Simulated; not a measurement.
**Stack of 2H-WSe2 under Zr2CS2 MXene, upper layer turned by 180° in a perpendicular field**

What dipole does a perpendicular field induce in the stack of 2H-WSe2 under Zr2CS2 MXene, upper layer turned by 180°? A positive field points along +c.

Calculated with an electronic-structure code; plane-wave DFT, PBE-D3(BJ), built-in PAW, in the first sound run; inputs show where later runs differ.

Most raw output is cut from this account.

**1. Starting point**

The cell holds 8 atoms: 2 Se, 1 W, 2 S, 2 Zr and 1 C. Its edges and angles: a = 3.304 Å, b = 3.304 Å, c = 57.011 Å, α = 90.0°, β = 90.0°, γ = 120.0°. Regions: layer 1: 2H-WSe2, 3 atoms (2 Se and 1 W); layer 2: Zr2CS2 MXene, 5 atoms (2 S, 2 Zr and 1 C). Vacuum lies along c.

**2. Relaxing the slab**

The starting cell is a guess, so the in-plane lattice and the atoms are relaxed first, with the slab cut off from its images along the normal.

input.yaml

```yaml
crystal:
  lattice:
    - [3.3045, 0.0, 0.0]
    - [-1.65225, 2.8617809468, 0.0]
    - [0.0, 0.0, 57.0106464665]
  atoms:
    - { symbol: Se, position: [0.3333333333, 0.6666666667, 0.3858928352] }
    - { symbol: W, position: [0.0, 0.0, 0.4186967777] }
    - { symbol: Se, position: [0.3333333333, 0.6666666667, 0.4515007201] }
    - { symbol: S, position: [0.0, 0.0, 0.5049994995] }
    - { symbol: Zr, position: [0.6666666667, 0.3333333333, 0.536790009] }
    - { symbol: C, position: [0.3333333333, 0.6666666667, 0.5595533322] }
    - { symbol: Zr, position: [0.0, 0.0, 0.5823166554] }
    - { symbol: S, position: [0.6666666667, 0.3333333333, 0.6141071648] }
  periodic: [true, true, false]
kpoints:
  mp_grid: { grid: [12, 12, 1] }
hamiltonian:
  xc: pbe
  dispersion: d3bj
scf:
  occupations: { method: fermi_dirac, width: 0.05 }
  convergence: { dr2_threshold: 1.0e-09 }
relax:
  f_tol: 0.004
  max_steps: 90
  cell: {}
output:
  write_potential: true
  write_density: true
  volumetric_format: npy
```

Started as:

```
$ dft run input.yaml --threads 4 --pin off --max-ram 6144MiB --backend cpu --events-out ev --progress --plain --runs-dir out
```

The job ended after 2.5 min (4 threads of Arm Neoverse V2, shared host; peak memory 1.3 GiB).

The steps of the relaxation:

| step | energy less that of the first step (eV) | largest force component (eV/Å) | volume (Å³) |
| --- | --- | --- | --- |
| 1 | 0.0000 | 2.5689 | 539.14 |
| 2 | -0.8110 | 0.3892 | 540.82 |
| 3 | -0.8649 | 0.9315 | 572.41 |
| 4 | -0.9803 | 0.1043 | 564.45 |
| 5 | -0.9824 | 0.1014 | 564.52 |
| 6 | -1.0025 | 0.1054 | 564.73 |
| 7 | -1.0037 | 0.0694 | 565.04 |
| 8 | -1.0041 | 0.0112 | 564.92 |
| 9 | -1.0041 | 0.0026 | 564.94 |
| 10* | -1.0070 | 0.0019 | 564.94 |

Relaxation steps marked * repeat the geometry before them on a plane-wave basis chosen anew for their cell, so energy and pressure can jump there.

The run keeps the 6 symmetry operations that it works with, so distortions that break them were not tested.

| cell as run | before | after | change |
| --- | --- | --- | --- |
| a (Å) | 3.304 | 3.383 | +2.4 % |
| b (Å) | 3.304 | 3.383 | +2.4 % |

The atoms that moved most (Å, along periodic axes as changes of fractional coordinates times the final cell, across vacuum about the mean position):

| atom | dx | dy | dz | length |
| --- | --- | --- | --- | --- |
| Se1 | 0.000 | 0.000 | 0.645 | 0.645 |
| S8 | 0.000 | 0.000 | -0.427 | 0.427 |
| W2 | 0.000 | 0.000 | 0.424 | 0.424 |
| Zr5 | 0.000 | 0.000 | -0.287 | 0.287 |
| C6 | 0.000 | 0.000 | -0.258 | 0.258 |
| Zr7 | 0.000 | 0.000 | -0.211 | 0.211 |
| Se3 | 0.000 | 0.000 | 0.195 | 0.195 |
| S4 | 0.000 | 0.000 | -0.080 | 0.080 |

The relaxed structure:

```cif
data_structure
_symmetry_space_group_name_H-M 'P 1'
_symmetry_Int_Tables_number 1
_cell_length_a 3.3827
_cell_length_b 3.3827
_cell_length_c 57.0106
_cell_angle_alpha 90.000
_cell_angle_beta 90.000
_cell_angle_gamma 120.000
_cell_volume 564.94
loop_
_atom_site_label
_atom_site_type_symbol
_atom_site_fract_x
_atom_site_fract_y
_atom_site_fract_z
_atom_site_occupancy
Se1 Se 0.33333 0.66667 0.39720 1
W2 W 0.00000 0.00000 0.42613 1
Se3 Se 0.33333 0.66667 0.45492 1
S4 S 0.00000 0.00000 0.50359 1
Zr5 Zr 0.66667 0.33333 0.53176 1
C6 C 0.33333 0.66667 0.55502 1
Zr7 Zr 0.00000 0.00000 0.57861 1
S8 S 0.66667 0.33333 0.60662 1
```

Numbers from this step:

* energy at zero smearing: -31756.1551 eV

The lattice constant a goes from 3.304 to 3.383 Å.

**3. Single point, field 0**

A sawtooth potential applies the field, turning back in the middle of the vacuum. With the dipole correction the typed value is the field outside the slab. The induced dipole is small, so the SCF threshold is tight.

The cell differs from the one that the last finished run ended in (c 57.011 → 29.939 Å).

input.yaml

```yaml
crystal:
  lattice:
    - [3.3826690345, 0.0, 0.0]
    - [-1.6913345173, 2.9294773165, 0.0]
    - [0.0, 0.0, 29.9389645483]
  atoms:
    - { symbol: Se, position: [0.3333333333, 0.6666666667, 0.3006115988] }
    - { symbol: W, position: [0.0, 0.0, 0.3557063918] }
    - { symbol: Se, position: [0.3333333333, 0.6666666667, 0.410526401] }
    - { symbol: S, position: [0.0, 0.0, 0.5031960659] }
    - { symbol: Zr, position: [0.6666666667, 0.3333333333, 0.5568428356] }
    - { symbol: C, position: [0.3333333333, 0.6666666667, 0.6011335077] }
    - { symbol: Zr, position: [0.0, 0.0, 0.6460633702] }
    - { symbol: S, position: [0.6666666667, 0.3333333333, 0.6993884012] }
kpoints:
  mp_grid: { grid: [18, 18, 1] }
  band_path:
    path: [[0, 0, 0], [0.5, 0, 0], [0.33333333, 0.33333333, 0], [0, 0, 0]]
    npoints: 16
hamiltonian:
  xc: pbe
  dispersion: d3bj
scf:
  occupations: { method: fermi_dirac, width: 0.02585 }
  convergence: { dr2_threshold: 1.0e-10 }
efield:
  axis: 3
  dipole_correction: true
  ramp_position: 0.97
  ramp_width: 0.06
  amplitude: 0
output:
  dos: { projected: true, e_range: [-6, 5] }
  bader: true
  write_potential: true
  write_density: true
  volumetric_format: npy
  elf: true
```

Elapsed: 39 s, on 4 threads; peak memory 1.1 GiB; 2.5 min of CPU time.

Numbers from this step:

| Property | Result |
| --- | --- |
| energy at zero smearing | -31756.1447 eV |
| work function, upper face | 6.171 eV |
| work function, lower face | 5.108 eV |
| dipole along the normal | -0.05817 e·Å |
| step between the vacuum levels | 1.062 eV |

Running mean over a fixed 2.6 Å (it still follows the layers) of the planar mean; the ramp of the sawtooth is left out. Electron's electrostatic potential energy less the Fermi level against z:

z (Å), electron's electrostatic potential energy less the Fermi level (eV) and a bar from the least value:
```
      3.5       5.11 ############################
      4.0       5.11 ############################
      4.5       5.11 ############################
      5.0       5.11 ############################
      5.5       5.10 ############################
      6.0       5.06 ############################
      6.5       4.92 ############################
      7.0       4.23 ##########################
      7.5       2.68 #######################
      8.0       0.85 ####################
      8.5      -1.12 ################
      9.0      -3.72 ###########
      9.5      -7.01 #####
     10.0      -8.78 #
     10.5      -9.13 
     11.0      -9.06 #
     11.5      -8.35 ##
     12.0      -5.73 #######
     12.5      -2.51 #############
     13.0      -0.54 #################
     13.5       0.02 ##################
     14.0      -0.30 ##################
     14.5      -1.08 ################
     15.0      -3.27 ############
     15.5      -6.88 #####
     16.0      -9.03 #
     16.5      -9.20 
     17.0      -9.38 
     17.5      -9.36 
     18.0      -9.26 
     18.5      -9.34 
     19.0      -9.32 
     19.5      -9.12 
     20.0      -8.97 #
     20.5      -6.81 #####
     21.0      -3.04 ############
     21.5      -0.31 #################
     22.0       1.90 ######################
     22.5       4.15 ##########################
     23.0       5.67 #############################
     23.5       6.07 ##############################
     24.0       6.15 ##############################
     24.5       6.17 ##############################
     25.0       6.17 ##############################
     25.5       6.17 ##############################
     26.0       6.17 ##############################
     26.5       6.17 ##############################
```

The density of states has structure finer than the step of the table below, so its rows give means over 0.25 eV, whole bins alone (the curve runs from -6 to 1.99 eV). Peaks (eV: height): -4.590: 10.7, -3.680: 12.1, -2.750: 12.7, -2.550: 17.1, -2.470: 13.7, -2.220: 14.8, -1.780: 12.9.

Table of density of states by energy, zero at the Fermi level; means over each step:

energy (eV), density of states (states/eV a cell) and a bar:
```
    -5.75        1.7 ##
    -5.50        2.4 ####
    -5.25        2.9 ######
    -5.00        2.7 #####
    -4.75        3.0 ######
    -4.50        4.5 ###########
    -4.25        4.9 ############
    -4.00        5.0 ############
    -3.75        6.1 ################
    -3.50        5.4 #############
    -3.25        7.5 ####################
    -3.00        5.8 ###############
    -2.75        8.2 ######################
    -2.50       10.9 ##############################
    -2.25        8.4 ######################
    -2.00        8.8 ########################
    -1.75        8.0 #####################
    -1.50        6.4 #################
    -1.25        6.7 #################
    -1.00        5.2 #############
    -0.75        5.7 ##############
    -0.50        3.6 ########
    -0.25        1.8 ###
     0.00        1.4 #
     0.25        1.1 
     0.50        1.0 
     0.75        1.1 
     1.00        1.3 #
     1.25        1.6 ##
     1.50        1.7 ##
     1.75        2.7 #####
```

Projected DOS per atom over height of the atomic layer and energy from the Fermi level. Layers: Se W Se S Zr C Zr S from below.

Values in states/eV, 22 rows by 8 columns, each cell a mean:
```
0.40 1.78 0.31 0.14 0.53 0.09 0.50 0.13
0.03 0.36 0.03 0.12 0.45 0.11 0.43 0.12
0.01 0.05 0.01 0.14 0.49 0.12 0.45 0.16
0.00 0.01 0.01 0.13 0.33 0.10 0.31 0.14
0.00 0.02 0.01 0.15 0.26 0.12 0.25 0.18
0.02 0.24 0.09 0.21 0.22 0.16 0.23 0.25
0.14 0.93 0.18 0.26 0.15 0.19 0.16 0.33
0.41 2.08 0.45 0.62 0.22 0.46 0.24 0.79
0.63 0.83 0.56 1.10 0.42 0.65 0.41 1.39
0.82 0.39 0.87 1.38 0.51 0.43 0.50 1.37
1.39 0.96 1.34 1.44 0.65 0.61 0.68 1.39
0.91 1.03 0.83 1.17 0.89 1.23 0.91 1.35
0.55 0.87 0.61 1.48 1.56 2.34 1.53 1.34
0.74 0.93 0.72 0.77 0.57 0.76 0.57 0.85
1.09 0.99 0.89 1.00 0.58 0.72 0.68 1.21
0.68 0.57 0.52 0.93 0.56 0.57 0.62 0.93
0.83 0.67 0.56 0.78 0.54 0.54 0.56 0.71
0.91 0.78 0.95 0.63 0.38 0.33 0.35 0.34
0.81 0.62 0.96 0.50 0.34 0.24 0.20 0.13
0.71 0.77 0.76 0.16 0.11 0.07 0.07 0.04
0.67 0.75 0.80 0.07 0.02 0.00 0.00 0.00
0.48 0.48 0.55 0.04 0.01 0.00 0.00 0.00
```
Columns: height of the atomic layer (Å) from 9 to 20.9 (not evenly spaced); rows upwards: energy from the Fermi level (eV) from -5.96 to 1.96.

The electronic bands at the labelled points (eV, zero at the Fermi level):

| point | band 40 | band 41 | band 42 | band 43 | band 44 | band 45 | band 46 | band 47 |
| --- | --- | --- | --- | --- | --- | --- | --- | --- |
| Γ | -0.70 | 0.19 | 0.46 | 0.46 | 1.39 | 1.39 | 1.57 | 2.69 |
| halfway | -1.38 | -0.90 | -0.81 | -0.58 | 0.29 | 2.05 | 2.21 | 2.55 |
| M | -1.19 | -1.15 | -0.93 | -0.47 | -0.45 | 2.06 | 2.38 | 2.46 |
| halfway | -1.96 | -1.89 | -1.38 | -0.45 | 0.93 | 1.82 | 2.73 | 3.14 |
| K | -2.16 | -2.14 | -2.14 | -0.08 | 1.22 | 2.53 | 2.77 | 2.78 |
| halfway | -1.38 | -1.22 | -1.03 | -0.84 | 1.32 | 1.49 | 1.80 | 2.31 |
| Γ | -0.70 | 0.19 | 0.46 | 0.46 | 1.39 | 1.39 | 1.57 | 2.69 |

Valence density in the ca plane at fractional y = 1.000, with atoms of W and S and Zr within 0.2 Å of it. It is the smooth field of the valence electrons, not physical close to the nuclei.

Values in e/Å³, 5 rows by 16 columns, each cell a mean:
```
0.0 0.0 0.0 0.0 0.0 0.0 0.1 0.2 2.8 2.6 0.2 0.1 0.5 0.9 0.5 0.1
0.0 0.0 0.0 0.0 0.0 0.0 0.1 0.4 0.5 0.5 0.4 0.1 0.2 0.4 0.3 0.3
0.0 0.0 0.0 0.0 0.0 0.0 0.2 0.5 0.3 0.3 0.5 0.2 0.1 0.2 0.3 0.5
0.0 0.0 0.0 0.0 0.0 0.0 0.1 0.3 0.9 0.8 0.3 0.1 0.2 0.6 0.3 0.2
0.0 0.0 0.0 0.0 0.0 0.0 0.0 0.2 3.4 3.2 0.2 0.1 0.6 0.8 0.5 0.1
```
Columns run along c (16.0 Å, from fractional 0.06 to 0.60 of the cell), rows up along a (3.4 Å). Atoms in or near the plane, at fractional coordinates: W at (0.36, 0.00), S at (0.50, 0.00).

ELF in the ca plane at fractional y = 1.000, with atoms of W and S and Zr within 0.2 Å of it. It is the smooth field of the valence electrons, not physical close to the nuclei.

Ten even steps from '0' (0.00) to '9' (0.88), each cell a mean:
```
00000000122376474221004996268742221386585111
00000012344346752443201799998521232258862244
00000245677532224676520368885211245422323677
00002467877643346777751013431122257742136898
00002478877753346778751001211133257752247899
00001357777632235777630146663111256531125788
00000123555434533565311589997311244235642465
00000001233257773332103898688631221278884122
00000000122374175221004994048742221484286100
```
Columns run along c (16.0 Å, from fractional 0.19 to 0.72 of the cell), rows up along a (3.4 Å). Atoms in or near the plane, at fractional coordinates: W at (0.36, 0.00), S at (0.50, 0.00), Zr at (0.65, 0.00).

Electrostatic potential energy in the ca plane at fractional y = 1.000, with atoms of W and S and Zr within 0.2 Å of it. With pseudopotentials it is smooth inside the atoms' cores, unlike the true potential.

Ten even steps from '0' (-57 eV) to '9' (8 eV), each cell a mean:
```
99999999999720005899999853436899998620015899
99999999999852247899999985468889999853247899
99999999988887778889999998888888899887778999
99999999888899999888999999998777889998899889
99999999878899999878899999998777889999999888
99999999888888888888999999998877899988888999
99999999999875468899999987678888999875568999
99999999999730026899999964347899998730026899
99999999999610004899999854536899998610005899
```
Columns run along c (16.0 Å, from fractional 0.19 to 0.72 of the cell; values clipped at the 3rd and 97th percentile), rows up along a (3.4 Å). Atoms in or near the plane, at fractional coordinates: W at (0.36, 0.00), S at (0.50, 0.00), Zr at (0.65, 0.00).

The work function of the upper face is 6.17 eV.

**4. Single point, field 0.1 V/Å**

Changes to input.yaml since step 3:

```diff
@@ -30,6 +30,4 @@
   ramp_width: 0.06
-  amplitude: 0
+  amplitude: 0.1
 output:
-  dos: { projected: true, e_range: [-6, 5] }
-  bader: true
   write_potential: true
@@ -37,2 +35 @@
   volumetric_format: npy
-  elf: true
```

Wall time 33 s (4 threads); peak memory 1.1 GiB.

The dipole is 0.0175 e·Å, 0.0756 e·Å from its value without field.

**5. Single point, field -0.1 V/Å**

Changes to input.yaml since step 4:

```diff
@@ -30,3 +30,3 @@
   ramp_width: 0.06
-  amplitude: 0.1
+  amplitude: -0.1
 output:
```

It took 29 s on 4 threads; peak memory 1 GiB; 1.9 min of CPU time.

The dipole is -0.134 e·Å, -0.0757 e·Å from its value without field.

**6. Atoms held, field 0.5 V/Å**

Changes to input.yaml since step 5:

```diff
@@ -30,3 +30,3 @@
   ramp_width: 0.06
-  amplitude: -0.1
+  amplitude: 0.5
 output:
```

Wall time 33 s (4 threads); peak memory 1.1 GiB.

The dipole is 0.320 e·Å, 0.378 e·Å from its value without field.

**7. Single point, field -0.3 V/Å**

Changes to input.yaml since step 6:

```diff
@@ -30,4 +30,6 @@
   ramp_width: 0.06
-  amplitude: 0.5
+  amplitude: -0.3
 output:
+  dos: { projected: true, e_range: [-6, 5] }
+  bader: true
   write_potential: true
@@ -35 +37,2 @@
   volumetric_format: npy
+  elf: true
```

It took 41 s on 4 threads; peak memory 1.1 GiB.

The dipole is -0.285 e·Å, -0.227 e·Å from its value without field.

**8. Response, atoms held**

This step: plane-wave DFT, PBE-D3(BJ), built-in PAW; response to a field along the normal, atoms held.

The dipoles give the slope, and the difference of two potentials shows where the field is screened.

This step gave:

* equivalent conductor thickness p/(ε₀AE): 13.82 Å
* distance between the outer atoms: 11.94 Å

Dipole of the cell against applied field:

```
applied field (V/Å)  dipole of the cell (e·Å)
             -0.300                    -0.285
             -0.100                    -0.134
              0.000                   -0.0582
              0.100                    0.0175
              0.500                     0.320
```

Local field over the applied field, running mean. From the potentials at -0.1 and 0.1 V/Å; running mean over 2.5 Å. Table of local field over applied field by z:

| z (Å) | local field over applied field |
| --- | --- |
| 5 | 0.995 |
| 6 | 0.960 |
| 7 | 0.786 |
| 8 | 0.455 |
| 9 | 0.146 |
| 10 | 0.0394 |
| 11 | 0.0257 |
| 12 | 0.0269 |
| 13 | 0.0366 |
| 14 | 0.0356 |
| 15 | 0.0189 |
| 16 | 0.00813 |
| 17 | 0.00761 |
| 18 | 0.0211 |
| 19 | 0.0292 |
| 20 | 0.0404 |
| 21 | 0.183 |
| 22 | 0.530 |
| 23 | 0.857 |
| 24 | 0.981 |
| 25 | 0.998 |

The induced electron density oscillates, so the rows of the table below give means over windows of 1 Å about each position, cut where the curve ends. Its maxima inside the range that stand out by 2 % of the span (Å: e/Å³ per V/Å): 7.9: 0.00352, 10.7: 0.00104, 11.6: 4.6e-4, 14.4: 3.7e-4, 17.0: 1.6e-4, 19.8: 6.4e-4, 20.9: -6.4e-4. Its minima: 10.1: -0.00100, 11.1: -6.3e-4, 12.5: -3.8e-4, 16.1: -8.1e-5, 18.0: -3.5e-4, 20.7: -8.2e-4, 21.8: -0.00389.

Electrons, planar mean, per unit field. Table of induced electron density by z; means over each step:

```
z (Å)  induced electron density (e/Å³ per V/Å)
    5                                   2.8e-5
    6                                   2.2e-4
    7                                  0.00136
    8                                  0.00292
    9                                   9.2e-4
   10                                  -2.6e-4
   11                                   1.6e-4
   12                                   3.7e-5
   13                                  -1.6e-4
   14                                   1.9e-4
   15                                   8.0e-5
   16                                  -3.5e-5
   17                                   9.9e-5
   18                                  -2.2e-4
   19                                  -5.3e-5
   20                                   1.6e-4
   21                                 -0.00121
   22                                 -0.00324
   23                                  -8.7e-4
   24                                  -1.0e-4
   25                                  -8.8e-6
```

By hand: between -0.1 and 0.1 V/Å the dipole changes by 0.1513 e·Å, a slope of 0.7567 e·Å²/V. A perfect conductor of thickness t has p = ε₀AEt, so t = 180.95 × 0.7567 / 9.909 = 13.82 Å (e/ε₀ = 180.95 V·Å, A in Å²).

The induced dipole is that of a conductor 13.82 Å thick.

**9. Relaxing in the field, field 0.1 V/Å**

This step: plane-wave DFT, PBE-D3(BJ), built-in PAW.

Now the atoms may follow the field. A weak field makes forces of meV/Å to tens of meV/Å, so the force tolerance is set well below the usual one.

Changes to input.yaml since step 7:

```diff
@@ -15,6 +15,3 @@
 kpoints:
-  mp_grid: { grid: [18, 18, 1] }
-  band_path:
-    path: [[0, 0, 0], [0.5, 0, 0], [0.33333333, 0.33333333, 0], [0, 0, 0]]
-    npoints: 16
+  mp_grid: { grid: [12, 12, 1] }
 hamiltonian:
@@ -30,6 +27,7 @@
   ramp_width: 0.06
-  amplitude: -0.3
+  amplitude: 0.1
+relax:
+  f_tol: 0.001
+  max_steps: 60
 output:
-  dos: { projected: true, e_range: [-6, 5] }
-  bader: true
   write_potential: true
@@ -37,2 +35 @@
   volumetric_format: npy
-  elf: true
```

It took 34 s on 4 threads; peak memory 0.81 GiB.

Hardly anything moved in the relaxation; the energy changed by under 0.2 meV an atom.

Numbers from this step:

```
energy at zero smearing : -31756.1566 eV
dipole along the normal : 0.01496 e·Å
```

The relaxation took 5 steps and lowered the energy by 2.5e-5 eV; the largest force on the free atoms ends at 1.1e-4 eV/Å.

The dipole is 0.0150 e·Å, 0.0731 e·Å from its value without field.

**10. Field on, atoms free, field -0.1 V/Å**

The opposite sign, again from the field-free geometry; the difference of the two cancels what relaxes without a field.

Changes to input.yaml since step 9:

```diff
@@ -27,3 +27,3 @@
   ramp_width: 0.06
-  amplitude: 0.1
+  amplitude: -0.1
 relax:
```

Elapsed: 35 s, on 4 threads; peak memory 0.81 GiB; 2.2 min of CPU time.

No atom moved by 0.005 Å in the relaxation.

This step gave:

```
energy at zero smearing : -31756.1686 eV
dipole along the normal : -0.1356 e·Å
```

The relaxation took 5 steps and lowered the energy by 3.6e-5 eV; the largest force on the free atoms ends at 1.7e-4 eV/Å.

The dipole is -0.136 e·Å, -0.0774 e·Å from its value without field.

(Continued in part 2 of 2.)

[Logs are printed without paths, hosts, clocks, repeated set-up lines and the standing remarks that a program may print on its own settings, such as how far it seeks lower states.]

[Hosts, paths, dates, database ids (printed as entryN), source tags and the programs' standing remarks are cut or masked in the printed files.]

[Maps of the electrostatic potential energy from the program leave out the sawtooth potential of an applied field or a dipole correction, so their vacuum need not be flat; planar profiles and work functions include it.]
